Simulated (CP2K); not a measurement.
Two runs for the N K edge of aniline. Run A: CP2K XAS_TDP, all-electron GAPW, PBEh(45%), aug-cc-pVDZ, TDA, no relativity. Run B differs in one setting.

First lines with a strength over 0.0015. A:

| atom | energy (eV) | states | strength, one atom |
| --- | --- | --- | --- |
| N1 (bonded to C and 2 H) | 397.97 | 1 | 0.0082 |
|  | 398.50 | 1 | 0.0101 |
|  | 398.69 | 1 | 0.0185 |
|  | 399.12 | 1 | 0.0060 |
|  | 400.32 | 1 | 0.0040 |

B:

| atom | energy (eV) | states | strength, one atom |
| --- | --- | --- | --- |
| N1 (bonded to C and 2 H) | 398.53 | 1 | 0.0082 |
|  | 399.05 | 1 | 0.0101 |
|  | 399.24 | 1 | 0.0184 |
|  | 399.66 | 1 | 0.0060 |
|  | 400.87 | 1 | 0.0040 |

Which was it: the functional, scalar relativity switched on, GW2X switched on, the basis?

Scalar relativity switched on. Relativity shifts all lines of an element by nearly the same amount and keeps their strengths. Against PBEh(45%) in aug-cc-pVDZ, the leading line moves by +0.56 eV, to 398.53 eV.

Run times and hardware (CP2K, core-level spectrum, PBEh(45%), all-electron, C6H7N, 14 atoms, basis aug-cc-pVDZ): 2 runs, 74 to 77 s each, on 4 threads of Arm Neoverse V1, shared host.

[Hosts, paths, dates, database ids (printed as entryN), source tags and the programs' standing remarks are cut or masked in the printed files.]
